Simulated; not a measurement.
**AsP (puckered monolayer): band gap by G0W0 on PBEsol**

Wanted: the gap of AsP (puckered monolayer) with a many-body correction, and the time that it takes.

Method: PBEsol, then G0W0 on it, plane waves, PAW.

**1. The structure**

The cell holds 4 atoms: 2 P and 2 As. Cell: a = 4.368 Å, b = 3.507 Å, c = 28.000 Å, α = 90.0°, β = 90.0°, γ = 90.0°. Vacuum lies along c.

The structure was relaxed with PBEsol. The runs that relaxed it are not among those shown. The Coulomb interaction is cut off across the vacuum.

The logs state that the PAW files were generated under PBE.

**2. Bands along the symmetry lines**

Levels along a band path and on the mesh show where this functional puts the band edges.

This step: DFT, PBEsol, plane waves, PAW; PAW set soft_1.

The input, input.yaml:

```yaml
crystal:
  lattice:
    - [4.3684249849, 0.0, 0.0]
    - [0.0, 3.5070573248, 0.0]
    - [0.0, 0.0, 28.0]
  atoms:
    - { symbol: P, position: [0.0561186001, 0.0, 0.5382768935] }
    - { symbol: As, position: [0.4195760041, 0.5, 0.5427027093] }
    - { symbol: As, position: [0.5804239959, 0.5, 0.4572972907] }
    - { symbol: P, position: [0.9438813999, 0.0, 0.4617231065] }
  periodic: [true, true, false]
kpoints:
  mp_grid: { grid: [4, 6, 1] }
  band_path:
    path: [[0, 0, 0], [0.5, 0, 0], [0.5, 0.5, 0], [0, 0.5, 0], [0, 0, 0]]
    npoints: 10
hamiltonian:
  xc: pbesol
  pseudopotentials: { kind: paw, paw: { folder: soft_1 }, xc_functional: pbe }
scf:
  occupations: { method: fermi_dirac, width: 0.02 }
  n_extra_bands: 5
output:
  eigenvalues: true
  write_density: true
  write_potential: true
  elf: true
  volumetric_format: npy
```

Launch:

```console
$ dft run input.yaml --threads 4 --pin off --max-ram 17510MiB --backend cpu --events-out ev --progress --plain --runs-dir out
```

Numbers of over 12 decimals in the logs are rounded to 6 here.

Output:

```text
scf.n_extra_bands = 5 over 20 filled bands (N_el = 40.0): the run solves 25 bands
Engine: dft, aarch64-unknown-linux-gnu
Pseudopotentials: kind: paw
Pseudopotential: P, paw, valence charge 5, recommended cutoff 420 eV (normal), soft_1/P.paw
Pseudopotential: As, paw, valence charge 15, recommended cutoff 420 eV (normal), soft_1/As.paw
Functional definition: PBEsol
  exchange = pbesol_x
  correlation = pbesol_c
Crystal: 4 atoms, lattice volume = 428.969 Å³
Basis set: ecut = 420 eV, 8397 PW (Γ)
Bands: 25, of which v1, the nominal top of the filled ones, is band 20 counted from 1 (19 counted from 0)
Symmetry: 4 space group operations
Space group: P2/m (ITA 10), of the structure as read, at distance tolerance 7.5e-5 Å
k-points: 12 of 24
Non-local potential: P, projectors of the file, l = 0: 2, l = 1: 2, l = 2: 1
Non-local potential: As, projectors of the file, l = 0: 2, l = 1: 2, l = 2: 3, l = 3: 1
PAW form: soft (Blöchl's): semilocal exchange-correlation on the pseudo side does not see the compensation charge
PAW frozen core: P, regenerated for the run's functional, and the local potential with it (the file was generated under x = pbe(κ = 0.804, μ = 0.219515), c = pbe(β = 0.066725))
PAW frozen core: As, regenerated for the run's functional, and the local potential with it (the file was generated under x = pbe(κ = 0.804, μ = 0.219515), c = pbe(β = 0.066725))
PAW one-centre angular grid: P, 110 points (default); XC on 64 Gauss nodes
PAW one-centre angular grid: As, 590 points (default); XC on 64 Gauss nodes
Initial density: superposition of atomic densities (neutral atoms: chi_scale 0, normalization atom)
Initial wavefunctions: pseudopotential atomic-orbital guess
Functional: x = pbesol(κ = 0.804, μ = 0.123457), c = pbesol(β = 0.046)
iter 1 solved again at ethr=2.11e-3 eV; its pass at ethr=3.10e-3 eV (dr2=8.43e-1 eV) is discarded
SCF iter   1: F=—  HF=-11105.913984 eV  |F-HF|=—  |Δ(HF+E_count)|=         —  Δρ=1.48e-2  dr2=8.42e-1  ethr=2.11e-3  ⟨swp⟩=1.2  Hψ=2777  notcnv=0
preconditioner: auto → Resta (q_TF=auto, 1.837 Å⁻¹)  ε∞=1.8  [insulator: Δε(μ)=0.890 eV  Ē_g=9.015 eV  σ=0.020 eV  W_gap=1.00  n_scr=44 (ndim 8)  ℏωp=8.0 eV  f_vac=0.755  D(μ)=0.00/eV (n_scr^D=0)  ε∞_Penn≈1.8  vacuum switching on, ρ_ref=5.9e-3 e/Å³]
SCF iter   2: F=—  HF=-11105.727053 eV  |F-HF|=—  |Δ(HF+E_count)|=   1.87e-1  Δρ=7.38e-3  dr2=1.65e-1  ethr=2.10e-3  ⟨swp⟩=3.1  Hψ=518  notcnv=0
SCF iter   3: F=—  HF=-11105.697297 eV  |F-HF|=—  |Δ(HF+E_count)|=   2.98e-2  Δρ=2.13e-3  dr2=3.53e-2  ethr=4.12e-4  ⟨swp⟩=3.3  Hψ=582  notcnv=0  defer=4
SCF iter   4: F=—  HF=-11105.689217 eV  |F-HF|=—  |Δ(HF+E_count)|=   8.08e-3  Δρ=3.79e-4  dr2=4.54e-4  ethr=8.82e-5  ⟨swp⟩=3.8  Hψ=564  notcnv=0  defer=5
SCF iter   5: F=—  HF=-11105.689655 eV  |F-HF|=—  |Δ(HF+E_count)|=   4.39e-4  Δρ=8.74e-5  dr2=6.85e-5  ethr=1.13e-6  ⟨swp⟩=3.3  Hψ=715  notcnv=0  defer=6
SCF iter   6: F=—  HF=-11105.689674 eV  |F-HF|=—  |Δ(HF+E_count)|=   1.87e-5  Δρ=3.44e-5  dr2=1.19e-5  ethr=1.71e-7  ⟨swp⟩=2.8  Hψ=586  notcnv=0  defer=6
SCF iter   7: F=—  HF=-11105.689673 eV  |F-HF|=—  |Δ(HF+E_count)|=   9.27e-7  Δρ=1.17e-5  dr2=1.24e-6  ethr=2.98e-8  ⟨swp⟩=3.1  Hψ=486  notcnv=0  defer=6
SCF iter   8: F=—  HF=-11105.689673 eV  |F-HF|=—  |Δ(HF+E_count)|=   1.90e-7  Δρ=2.90e-6  dr2=1.02e-7  ethr=3.11e-9  ⟨swp⟩=2.6  Hψ=551  notcnv=0  defer=6
SCF iter   9: F=-11105.689673 eV  HF=-11105.689673 eV  |F-HF|=1.97e-9  |Δ(HF+E_count)|=   4.23e-9  Δρ=5.96e-7  dr2=2.85e-9  ethr=2.50e-10  ⟨swp⟩=10.2  Hψ=1043  notcnv=0
SCF 1 converged in 9 iterations: F = -11105.689673 eV  dr2 = 2.85e-9
  greatest PAW one-centre occupation: 0.999 electrons in one spin orbital (limit 2), on the As atom at site 2 (counted from 0), in its partial waves of l = 2
NSCF: frozen V_eff on 41 k-points
WARN: The output density's exchange-correlation potential varies sharply where the density is thin. Do not read a vacuum level from v_tot or v_xc, or from such a field of the output density. On a cell that repeats whose density bears no net charge and no dipole along the vacuum's axis use v_es (v_loc + v_h of the components); under efield.dipole_correction with no amplitude use v_es + v_field, which holds any externa [...]
SCF converged after 9 iterations
Free energy (F): -11105.689673 eV
Harris-Foulkes:  -11105.689673 eV  (|F-HF|=1.97e-9)
Internal energy: -11105.689673 eV  (E = F + TS)
E sigma→0 (E₀):  -11105.689673 eV
Fermi energy:    -4.346584 eV
--- Per-component energies (eV) ---
  E_band       = -1021.642122
  E_kinetic    = 329.121403
  E_local      = -57041.170731  (includes V_loc(G=0)·N_el)
  E_nonlocal   = -717.524116
  E_hartree    = 28458.694730
  E_xc         = -282.445209
  E_vxc        = -267.020792  (∫ρ·V_xc dr)
  E_paw        = -5028.892285  (= ΣΔE_a)
  E_vpaw       = -242.431275  (= ΣTr[D̂ρ^β])
  E_aug_tail   = -0.000013  (compensation charges beyond the density's cutoff)
  E_ewald      = 23174.501495
  E_core_change = 2.025053  (= ΣΔE_core)
  E_smearing   = -0.000000  (= −TS)
  E_closure    = -0.000000  (closes the sum)
  Σ components = -11105.689673   (vs F -11105.689673, Δ=0.00e0)
--- Band table (eV; the first three rows and the last of 12) ---
  k-point 0: bands = [... 16 lower, -7.9925, -6.5487, -6.1394, -4.6804, -4.0128, -2.9903, -2.0335, -1.2113, ... 1 higher]
  k-point 1: bands = [... 16 lower, -8.7569, -6.8574, -6.3666, -4.9538, -3.7211, -2.5492, -1.2230 (-1.2230°), -1.0582, ... 1 higher]
  k-point 2: bands = [... 16 lower, -8.0338, -6.9527, -6.4252, -5.6637, -3.7714, -2.9299, -2.6789, -2.0514, ... 1 higher]
  k-point 11: bands = [... 16 lower, -9.3763, -8.9957, -6.3300, -6.1176, -2.3327, -1.8903, -0.0436, 0.0505, ... 1 higher]
  ° read free of the cell's end (the report's vacuum.weakly_bound_levels)
```

Run time: 5.7 s. Hardware: 4 threads of Arm Neoverse V1, shared host; peak memory 0.74 GiB.

Numbers from this step:

```
filled bands                    : 20
gap                             : 0.3987 eV
valence top at                  : k = (0.350, 0.000, 0.000)
conduction bottom at            : Γ
least direct gap                : 0.6676 eV
cell height                     : 28 Å
thickness between outer atoms   : 2.391 Å
ionisation potential (top face) : 4.411 eV
electron affinity (top face)    : 4.013 eV
```

Over mesh and path the gap is 0.399 eV, from k = (0.350, 0.000, 0.000) to k = Γ. The least direct gap found is 0.668 eV, at k = Γ. The program's warnings for this run: xc potential rough in thin density.

Electronic bands along the path, in eV, zero at the top of the highest nominally filled band:

```
  point  band 17  band 18  band 19  band 20  band 21  band 22  band 23  band 24
      Γ    -3.58    -2.14    -1.73    -0.27     0.40     1.42     2.38     3.20
halfway    -3.21    -1.80    -1.64    -0.61     1.19     1.50     2.10     2.53
      X    -2.66    -2.21    -1.11    -0.68     1.32     1.77     2.55     2.74
halfway    -3.52    -2.84    -1.80    -1.58     2.34     2.83     3.25     3.45
      S    -4.96    -4.58    -1.92    -1.71     2.08     2.52     4.37     4.46
halfway    -3.94    -3.71    -1.85    -1.78     1.74     1.91     2.58     3.14
      Y    -2.92    -2.53    -2.51    -1.86     0.98     1.14     1.34     1.45
halfway    -4.04    -2.60    -1.85    -0.89     1.05     1.06     2.55     3.31
      Γ    -3.58    -2.14    -1.73    -0.27     0.40     1.42     2.38     3.20
```

ELF in the ca plane at fractional y = 0.000, with atoms of P within 0.2 Å of it. It is the smooth field of the valence electrons, not physical close to the nuclei.

Values, 7 rows by 16 columns, each cell a mean:
```
0.00 0.00 0.00 0.00 0.00 0.03 0.43 0.64 0.24 0.78 0.80 0.89 0.27 0.01 0.00 0.00
0.00 0.00 0.00 0.00 0.00 0.01 0.11 0.50 0.56 0.38 0.60 0.42 0.04 0.00 0.00 0.00
0.00 0.00 0.00 0.00 0.00 0.00 0.02 0.17 0.31 0.08 0.07 0.04 0.00 0.00 0.00 0.00
0.00 0.00 0.00 0.00 0.00 0.00 0.01 0.06 0.07 0.07 0.12 0.04 0.01 0.00 0.00 0.00
0.00 0.00 0.00 0.00 0.00 0.00 0.02 0.14 0.12 0.25 0.43 0.14 0.01 0.00 0.00 0.00
0.00 0.00 0.00 0.00 0.00 0.01 0.28 0.79 0.66 0.55 0.46 0.49 0.07 0.00 0.00 0.00
0.00 0.00 0.00 0.00 0.00 0.04 0.61 0.91 0.58 0.75 0.19 0.84 0.26 0.01 0.00 0.00
```
Columns run along c (16.0 Å, from fractional 0.17 to 0.75 of the cell), rows up along a (4.4 Å). Atoms in or near the plane, at fractional coordinates: P at (0.54, 0.06), P at (0.46, 0.94).

Electrostatic potential energy in the ca plane at fractional y = 0.000, with atoms of P within 0.2 Å of it. With pseudopotentials it is smooth inside the atoms' cores, unlike the true potential.

Ten even steps from '0' (-48 eV) to '9' (0 eV), each cell a mean:
```
99999999999999999998400027620269999999999999
99999999999999999998510048876789999999999999
99999999999999999999853578999999999999999999
99999999999999999999988899999999999999999999
99999999999999999999999999999999999999999999
99999999999999999999999999999999999999999999
99999999999999999999999999999999999999999999
99999999999999999999999999998999999999999999
99999999999999999999999999876789999999999999
99999999999999999999988888621268999999999999
99999999999999999999853477400038999999999999
99999999999999999998500037300038999999999999
```
Columns run along c (16.0 Å, from fractional 0.17 to 0.75 of the cell; values clipped at the 3rd and 97th percentile), rows up along a (4.4 Å). Atoms in or near the plane, at fractional coordinates: P at (0.54, 0.06), P at (0.46, 0.94).

**3. One-shot GW**

G0W0 replaces the xc potential by a self-energy built once from the orbitals of the start. Levels are corrected in the window of bands that the input names, at points of the mesh.

This step: G0W0 on PBEsol, plane waves, PAW; PAW set soft_1.

input.yaml, the sections that differ from step 2:

```yaml
kpoints:
  mp_grid: { grid: [4, 4, 1] }
scf:
  occupations: { method: fixed }
  convergence: { dr2_threshold: 1.0e-10 }
gw:
  n_empty_bands: 831
  ecut_chi: 90.0
  qp_bands: [v2, c2]
  qp_kpoints: band_edges
  screening: { model: contour_deformation }
# crystal, hamiltonian: as in step 2
# output: removed
```

Output:

```text
[...]
Crystal: 4 atoms, lattice volume = 428.969 Å³
Basis set: ecut = 420 eV, 8397 PW (Γ)
Bands: 24, of which v1, the nominal top of the filled ones, is band 20 counted from 1 (19 counted from 0)
Symmetry: 4 space group operations
[...]
k-points: 9 of 16
[...]
SCF iter  10: F=-11105.681198 eV  HF=-11105.681198 eV  |F-HF|=1.67e-10  |Δ(HF+E_count)|=  8.08e-10  Δρ=9.59e-8  dr2=8.25e-11  ethr=1.00e-12  ⟨swp⟩=10.3  Hψ=1303  notcnv=0
SCF 1 converged in 10 iterations: F = -11105.681198 eV  dr2 = 8.25e-11
[...]
NSCF: frozen V_eff on 9 k-points
G₀W₀ screening: q 1/9
[... further progress lines ...]
SCF converged after 10 iterations
Free energy (F): -11105.681198 eV
[...]
Internal energy: -11105.681198 eV  (E = F + TS)
E sigma→0 (E₀):  -11105.681198 eV
Fermi energy:    -4.678122 eV
[...]
--- Band table (eV; the first three rows and the last of 9) ---
  k-point 0: bands = [... 16 lower, -7.9827, -6.5469, -6.1308, -4.6781, -4.0094, -2.9820, -2.0254, -1.2033]
  k-point 1: bands = [... 16 lower, -8.4491, -7.0048, -6.2629, -5.2949, -3.3619, -3.3400, -1.8576, -1.1002]
  k-point 2: bands = [... 16 lower, -7.3267, -6.9377, -6.9193, -6.2695, -3.4250, -3.2680, -3.0667, -2.9520]
  k-point 8: bands = [... 16 lower, -9.3707, -8.9880, -6.3294, -6.1146, -2.3267, -1.8848, -0.0353, 0.0543]
--- G₀W₀: contour deformation, 7 samples at zero and on the imaginary axis and 1 off it, 16 q-points, 831 empty bands' worth ---
  eigenvalues of the whole cell's RPA ε∞ on this k-mesh (on a slab, of 1 + 4πα/V) = 1.1648, 3.5207, 7.0229; static W/v taken at q = 0 is 0.431295
  gw.qp_kpoints: band_edges: 6 of 9 stored k-points solved, in 1 pass; an edge of the gap read off the rows below is read off those points alone
    valence top: of the k-points left out ik 4 came nearest to being solved in a further pass, in band 20 (counted from 1, as in the quasiparticle table): it holds the edge there only if its correction is more favourable than any solved in that band by at least 0.841 eV; those differ by 0.134 eV
    conduction bottom: of the k-points left out ik 4 came nearest to being solved in a further pass, in band 21 (counted from 1, as in the quasiparticle table): it holds the edge there only if its correction is more favourable than any solved in that band by at least 1.178 eV; those differ by 0.103 eV
    ik  band        ε_KS         Σx   Σc(E_QP)       V_xc       Z   E_QP_lin       E_QP  E_QP is
     0    19     -6.1308   -16.6301     1.5000   -14.7700  0.6545    -6.5181    -6.4909  root
     0    20     -4.6781   -15.7263     1.0723   -14.2872  0.6595    -5.0745    -5.0449  root
     0    21     -4.0094    -7.5721    -3.2587   -11.0752  0.6774    -3.7549    -3.7650  root
     0    22     -2.9820    -7.5505    -4.1705   -12.0611  0.6693    -2.6179    -2.6419  root
     1    19     -6.2629   -15.2176     1.6620   -13.1516  0.6452    -6.7042    -6.6669  root
     1    20     -5.2949   -15.5796     1.2470   -13.9666  0.6537    -5.6888    -5.6609  root
     1    21     -3.3619    -7.5620    -3.5096   -11.3405  0.6734    -3.0804    -3.0930  root
     1    22     -3.3400    -8.9900    -3.6617   -12.9879  0.6688    -2.9811    -3.0038  root
     2    19     -6.9193   -15.9283     1.7256   -13.8271  0.6427    -7.3242    -7.2948  root
     2    20     -6.2695   -15.0481     1.5644   -13.0996  0.6396    -6.6858    -6.6536  root
     2    21     -3.4250    -8.4050    -3.7759   -12.5279  0.6709    -3.0533    -3.0782  root
     2    22     -3.2680    -8.6982    -3.7047   -12.7177  0.6714    -2.9340    -2.9532  root
     3    19     -6.0524   -15.2369     1.4661   -13.4072  0.6445    -6.4431    -6.4160  root
     3    20     -5.0165   -15.2635     0.8035   -14.1375  0.6603    -5.3589    -5.3390  root
     3    21     -3.2181    -8.0689    -3.5390   -11.9003  0.6714    -2.9101    -2.9258  root
     3    22     -2.9009    -9.1931    -3.9062   -13.4541  0.6637    -2.5191    -2.5462  root
     5    19     -6.2582   -15.3166     1.5908   -13.3253  0.6467    -6.6953    -6.6588  root
     5    20     -6.1920   -15.2502     1.8033   -13.0389  0.6391    -6.6388    -6.6000  root
     5    21     -2.6690    -8.5067    -3.9027   -12.7330  0.6643    -2.3245    -2.3454  root
     5    22     -2.4950    -8.5630    -3.9036   -12.8003  0.6638    -2.1386    -2.1614  root
     6    19     -5.5193   -15.4150     0.6986   -14.4531  0.6596    -5.7940    -5.7826  root
     6    20     -5.0846   -14.4212     0.4054   -13.7421  0.6658    -5.3715    -5.3582  root
     6    21     -3.0882   -10.2595    -3.4836   -14.0636  0.6621    -2.7479    -2.7677  root
     6    22     -2.6317   -10.2697    -3.6522   -14.2578  0.6591    -2.2748    -2.2959  root
```

The job ended after 9.6 min (4 threads; peak memory 6.3 GiB).

Numbers from this step:

| Quantity | Value |
| --- | --- |
| bands summed | 851 |
| plane waves in the screening matrix | 865 |
| q-points in the mesh | 16 |
| G0W0 gap over the corrected points | 1.280 eV |
| k of the valence top | 0, 0, 0 |
| k of the conduction bottom | 0, 0, 0 |
| starting gap on the mesh | 0.6688 eV |
| Z at the valence top | 0.6595 |
| Z at the conduction bottom | 0.6774 |
| least direct G0W0 gap over the corrected points | 1.280 eV |

Over 6 of 9 irreducible mesh points the G0W0 gap is 1.280 eV, direct, at k = Γ. The PBEsol gap of this run on the mesh is 0.669 eV. The two states that bound the G0W0 gap lie that far apart at the start, so the correction of the gap is 1.280 − 0.669 = +0.611 eV. The start of this run differs from the step before in mesh (4×6×1 and 4×4×1).

Labels follow the order of the start: v1 is the top filled band, c1 the lowest empty one; levels that stay degenerate share a row, the window can cut a multiplet, doubted levels are not marked in this list, bands outside the window were not corrected, and the list may be a part of the corrected levels. Levels before and after the correction, in eV, zero at the valence-band top of each column:

```csv
,conduction bottom,valence top
Kohn-Sham,0.67,0.00
G0W0,1.28,0.00
```

|  | level | occupation | energy (eV) |
| --- | --- | --- | --- |
| Kohn-Sham | Γ v2 | 2 | -1.453 |
| Kohn-Sham | Γ v1 | 2 | 0.000 |
| Kohn-Sham | Γ c1 | 0 | 0.669 |
| Kohn-Sham | Γ c2 | 0 | 1.696 |
| G0W0 | Γ v2 | 2 | -1.446 |
| G0W0 | Γ v1 | 2 | 0.000 |
| G0W0 | Γ c1 | 0 | 1.280 |
| G0W0 | Γ c2 | 0 | 2.403 |

The parts of the quasiparticle energy for the two states that bound the G0W0 gap, in eV on the run's own scale (QP = start + Σx + Σc − Vxc, with Σc at the quasiparticle energy):

| edge | k | band | start | Σx | Σc | Vxc | Z | QP |
| --- | --- | --- | --- | --- | --- | --- | --- | --- |
| valence top | Γ | 20 | −4.678 | −15.726 | 1.072 | −14.287 | 0.659 | −5.045 |
| conduction bottom | Γ | 21 | −4.009 | −7.572 | −3.259 | −11.075 | 0.677 | −3.765 |

[end of part 1 of 2]

[Paths, hosts, dates, memory and timing lines, banners, echoed tables and standing remarks are left out of the program output.]

[Logs are printed without paths, hosts, clocks, repeated set-up lines and the standing remarks that a program may print on its own settings, such as how far it seeks lower states.]

[Runs of the session that timed out or met a known fault of the program may be left out.]

[Cells called generated may have been cut or substituted from an entry of the Crystallography Open Database or the Materials Project.]

[Hosts, paths, dates, database ids (printed as entryN), source tags and the programs' standing remarks are cut or masked in the printed files.]
